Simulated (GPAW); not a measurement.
# Core-hole calculation of the Pd L₃ edge in Pd (Palladium, Fm-3m)

How does the Pd L₃ edge of Pd (Palladium, Fm-3m) move when the bonds are compressed or stretched?

Main program and level: GPAW 26.7.0; X-ray absorption from dipole matrix elements to empty bands, plane-wave PAW LDA.

**1. Starting point**

The structure is cubic, space group Fm-3m (No. 225). Conventional cell: a = 3.893 Å, b = 3.893 Å, c = 3.893 Å, α = 90.00°, β = 90.00°, γ = 90.00°. Nearest to Pd lie 12 Pd at 2.75 Å.

Coordinates:

```
Pd
1.0
     0.00000    1.94650    1.94650
     1.94650    0.00000    1.94650
     1.94650    1.94650    0.00000
Pd
1
Direct
  0.00000 0.00000 0.00000
```

**2. Ground state of the crystal**

The ground state comes first: it tells whether the system has a gap, which decides how the excited electron is treated.

Contents of scf.py:

```python
import numpy as np
from ase import Atoms
from ase.parallel import parprint, paropen
from gpaw import GPAW, PW, FermiDirac, Mixer, MixerDif, setup_paths
from gpaw.test import gen
setup_paths.insert(0, '.')
gen('Pd', name='nch2p', xcname='LDA', corehole=(2, 1, 0), write_xml=True)
from gpaw.mpi import world
world.barrier()

atoms = Atoms('Pd',
    cell=[[0, 1.9465, 1.9465],
     [1.9465, 0, 1.9465],
     [1.9465, 1.9465, 0]],
    scaled_positions=[[0, 0, 0]],
    pbc=True)
atoms.calc = calc = GPAW(legacy_gpaw=True, mode=PW(430), xc='LDA', setups={0: 'nch2p'},
    kpts={'size': (11, 11, 11), 'gamma': True}, occupations=FermiDirac(0.05),
    charge=0, mixer=Mixer(0.1, 5, 50), maxiter=150,
    convergence={'density': 0.0001}, txt='scf.txt')
energy = atoms.get_potential_energy() + calc.get_reference_energy()
ef = calc.get_fermi_level()
out = dict(energy=energy, fermi=ef, forces=atoms.get_forces().tolist())
parprint(f'all-electron energy {energy:.4f} eV, Fermi level {ef:.4f} eV')
ev = np.array([[calc.get_eigenvalues(k, s) for k in range(len(calc.get_ibz_k_points()))] for s in range(calc.get_number_of_spins())])
out['homo'], out['lumo'], out['counts'] = ev[ev < ef].max(), ev[ev > ef].min(), sorted(set((ev < ef).sum((0, 2)).tolist()))
out['filled'] = (ev[:, 0] < ef).sum(1).tolist()
import json
with paropen('out.json', 'w') as f:
    json.dump(out, f)
```

The run is started by

```
OMP_NUM_THREADS=1 mpirun -n 2 gpaw python scf.py
```

Numbers of over 12 decimals in the logs are rounded to 6 here.

The program printed:

```text
Input parameters:
  convergence: {density: 0.0001}
  kpts: {gamma: True,
         size: (11, 11, 11)}
  maxiter: 150
  mixer: {backend: pulay,
          beta: 0.1,
          method: separate,
          nmaxold: 5,
          weight: 50}
  mode: {ecut: 430.0,
         name: pw}
  occupations: {fixmagmom: False,
                name: fermi-dirac,
                width: 0.05}
  setups: {0: nch2p}

Initialize ...

[... PAW data sets ...]

Reference energy: -137098.078098  # eV

Spin-paired calculation

[... convergence settings ...]
Symmetries present (total): 48
  [... symmetry matrices ...]

1331 k-points: 11 x 11 x 11 Monkhorst-Pack grid
56 k-points in the irreducible part of the Brillouin zone
       k-points in crystal coordinates                weights
   0:     0.00000000    0.00000000    0.00000000          1/1331
   1:     0.09090909    0.09090909    0.00000000          6/1331
   2:     0.09090909    0.09090909    0.09090909          8/1331
   3:     0.18181818    0.09090909    0.09090909         12/1331
   4:     0.18181818    0.18181818    0.00000000          6/1331
   5:     0.18181818    0.18181818    0.09090909         24/1331
   6:     0.18181818    0.18181818    0.18181818          8/1331
   7:     0.27272727    0.18181818    0.09090909         24/1331
   8:     0.27272727    0.18181818    0.18181818         24/1331
   9:     0.27272727    0.27272727    0.00000000          6/1331
          ...
  55:     0.45454545    0.45454545    0.45454545          8/1331

Wave functions: Plane wave expansion
  Cutoff energy: 430.000 eV
  Number of coefficients (min, max): 288, 307
  Pulay-stress correction: 0.000000 eV/Ang^3 (de/decut=0.000000)
  Using FFTW library
  Wavefunction extrapolation:
    Improved wavefunction reuse through dual PAW basis

Occupation numbers: Fermi-Dirac:
  width: 0.0500  # eV

Eigensolver
   Davidson(niter=2)

Densities:
  Coarse grid: 14*14*14 grid
  Fine grid: 28*28*28 grid
  Total Charge: 0.000000

Density mixing:
  Method: separate
  Backend: pulay
  Linear mixing parameter: 0.1
  old densities: 5
  Width of damping distribution: 1.1
  Damping of long wavelength oscillations: 50

[... Hamiltonian set-up ...]
Number of atoms: 1
Number of atomic orbitals: 12
Number of bands in calculation: 12
Number of valence electrons: 16
Bands to converge: occupied

... initialized

Initializing position-dependent things.

Density initialized from atomic densities
Creating initial wave functions:
  12 bands from LCAO basis set

       Pd

Atomic positions and initial magnetic moments

Positions:
   0 Pd     0.000000    0.000000    0.000000    ( 0.0000,  0.0000,  0.0000)

Unit cell:
           periodic     x           y           z      points  spacing
  1. axis:    yes    0.000000    1.946500    1.946500    14     0.1605
  2. axis:    yes    1.946500    0.000000    1.946500    14     0.1605
  3. axis:    yes    1.946500    1.946500    0.000000    14     0.1605

  Lengths:   2.752767   2.752767   2.752767
  Angles:   60.000000  60.000000  60.000000

Effective grid spacing dv^(1/3) = 0.1752

iter:   1    -6.386385
iter:   2    -5.853503   -1.47  -1.21
iter:   3    -5.236194   -0.82  -1.31
iter:   4    -5.400039   -1.78  -2.07
iter:   5    -5.171699   -1.65  -1.69
iter:   6    -5.170520   -3.56  -2.51
iter:   7    -5.170574c  -4.29  -3.23
iter:   8    -5.170545c  -4.92  -3.55
iter:   9    -5.170543c  -5.31  -3.67
iter:  10    -5.170538c  -6.43  -4.08c
iter:  11    -5.170532c  -6.29  -4.31c
iter:  12    -5.170535c  -7.14  -4.17c
iter:  13    -5.170535c  -8.17c -5.37c

Converged after 13 iterations.

Dipole moment: (-0.000000, -0.000000, 0.000000) |e|*Ang

Energy contributions relative to reference atoms: (reference = -137098.078098)

Kinetic:         -4.549193
Potential:       -0.053924
External:        +0.000000
XC:              -0.367306
Entropy (-ST):   -0.021651
Local:           -0.189287
SIC:             +0.000000
--------------------------
Free energy:     -5.181360
Extrapolated:    -5.170535

Showing only first 2 kpts
 Kpt  Band  Eigenvalues  Occupancy
  0     6      6.31235    2.00000
  0     7      7.95525    2.00000
  0     8      7.95525    2.00000
  0     9     31.54908    0.00000

  1     6      6.49516    2.00000
  1     7      7.73206    2.00000
  1     8      8.04178    2.00000
  1     9     27.00632    0.00000

Fermi level: 9.20482

No gap
No difference between direct/indirect transitions

Forces in eV/Ang:
  0 Pd    0.00000    0.00000    0.00000
Scalar-relativistic atomic LDA calculation for Pd (Palladium, Z=46)
Core hole in 2p state (2p occupation: 6.0)
600 radial gridpoints.
|------------------------------------------------|
|------------------------------------------------|
[... the atom generator's iteration count ...]

Energy contributions:
-------------------------
Kinetic:    +5219.350603
XC:          -139.064266
Potential: -10118.547820
-------------------------
Total:      -5038.261483

state      eigenvalue         ekin         rmax
-----------------------------------------------
1s^2.0 :  -885.714847  1123.525566        0.021
2s^2.0 :  -129.403722   230.760054        0.117
2p^6.0 :  -116.220102   221.001669        0.093
3s^2.0 :   -23.311760    63.446738        0.342
3p^6.0 :   -18.958065    58.968997        0.335
3d^10.0:   -11.979024    53.022437        0.282
4s^2.0 :    -3.135499    15.783336        0.850
4p^6.0 :    -1.887839    12.966057        0.909
4d^10.0:    -0.158303     6.447451        1.100
5p^0.0 :    -0.013094     0.359513        4.109
5s^0.0 :    -0.132445     1.206553        2.657
-----------------------------------------------
(units: Bohr and Hartree)

Generating PAW setup
Kinetic energy of the core from tauc = 5197.126256092365
Cutoffs:
rc(s)=2.320
rc(p)=2.570
rc(d)=2.320
rc(vbar)=2.300
rc(comp)=2.250
rc(nct)=2.570

Kinetic energy of the core states: 5077.079754
Charge: 0.0
Core electrons: 30.0
Valence electrons: 16.0
Pseudo-core charge: 0.075350
Shape function alpha=1.975
Pseudo-electron charge 5.689187
state    eigenvalue         norm
--------------------------------
5s(0) :    -0.132445     1.011511
*s    :     0.867555
4p(6) :    -1.887839     0.106328
5p(0) :    -0.013094     0.999271
4d(10):    -0.158303     0.497587
*d    :     0.841697
--------------------------------

Diagonalizing with gridspacing h=0.050

state   all-electron     PAW
-------------------------------
5s:      -0.132445    -0.132631
4p:      -1.887839    -1.888259
4d:      -0.158303    -0.159049
*f:                    0.072864
-------------------------------
all-electron energy -137103.2486 eV, Fermi level 9.2048 eV
```

Run time: 6.7 s. Hardware: 2 MPI ranks of Arm Neoverse V2, shared host; peak memory 0.15 GiB; 13 s of CPU time.

The mesh shows no gap, so the system is treated as a metal and the core electron is put at the Fermi level (neutral cell).

**3. Supercell without a hole, the energy reference**

The photon energy needs a difference of total energies, so the cell and mesh of the coming hole run are first run without a hole.

scf.py, as its differences from that of step 2:

```diff
@@ -10,10 +10,17 @@
 
-atoms = Atoms('Pd',
-    cell=[[0, 1.9465, 1.9465],
-     [1.9465, 0, 1.9465],
-     [1.9465, 1.9465, 0]],
-    scaled_positions=[[0, 0, 0]],
+atoms = Atoms('Pd8',
+    cell=[[0, 3.893, 3.893],
+     [3.893, 0, 3.893],
+     [3.893, 3.893, 0]],
+    scaled_positions=[[0, 0, 0],
+     [0, 0, 0.5],
+     [0, 0.5, 0],
+     [0.5, 0, 0],
+     [0, 0.5, 0.5],
+     [0.5, 0, 0.5],
+     [0.5, 0.5, 0],
+     [0.5, 0.5, 0.5]],
     pbc=True)
 atoms.calc = calc = GPAW(legacy_gpaw=True, mode=PW(430), xc='LDA', setups={0: 'nch2p'},
-    kpts={'size': (11, 11, 11), 'gamma': True}, occupations=FermiDirac(0.05),
+    kpts={'size': (6, 6, 6), 'gamma': True}, occupations=FermiDirac(0.1),
     charge=0, mixer=Mixer(0.1, 5, 50), maxiter=150,
```

The program printed:

```text
Input parameters:
  convergence: {density: 0.0001}
  kpts: {gamma: True,
         size: (6, 6, 6)}
  maxiter: 150
  mixer: {backend: pulay,
          beta: 0.1,
          method: separate,
          nmaxold: 5,
          weight: 50}
  mode: {ecut: 430.0,
         name: pw}
  occupations: {fixmagmom: False,
                name: fermi-dirac,
                width: 0.1}
  setups: {0: nch2p}

Initialize ...

[...]
*s    :     0.867555
4p(6) :    -1.887839     0.106328
5p(0) :    -0.013094     0.999271
4d(10):    -0.158303     0.497587
*d    :     0.841697
--------------------------------

Diagonalizing with gridspacing h=0.050

state   all-electron     PAW
-------------------------------
5s:      -0.132445    -0.132631
4p:      -1.887839    -1.888259
4d:      -0.158303    -0.159049
*f:                    0.072864
-------------------------------
all-electron energy -1096826.1919 eV, Fermi level 9.1777 eV
[key lines of the parts left out:]
Converged after 15 iterations.
Dipole moment: (-0.000000, -0.000000, -0.000000) |e|*Ang
Free energy:    -41.817239
Fermi level: 9.17767
```

The job ended after 52 s (2 MPI ranks; peak memory 0.26 GiB; 1.7 min of CPU time).

Reference energy: -1096826.192 eV with the cores included.

[end of part 1 of 3]

[Banner, clock and machine lines of the logs are left out without a mark of their own.]

[Logs are printed without paths, hosts, clocks, repeated set-up lines and the standing remarks that a program may print on its own settings, such as how far it seeks lower states.]

[Hosts, paths, dates, database ids (printed as entryN), source tags and the programs' standing remarks are cut or masked in the printed files.]

[Lists of maxima count a maximum above −3 eV only where it reaches 4 % of the highest in the window and stands out from its surroundings by 2 % of it (1.5 % where it reaches 55 %); shoulders and weaker maxima are passed over, and of the rest the first, up to two pre-edge ones and the few strongest are named.]
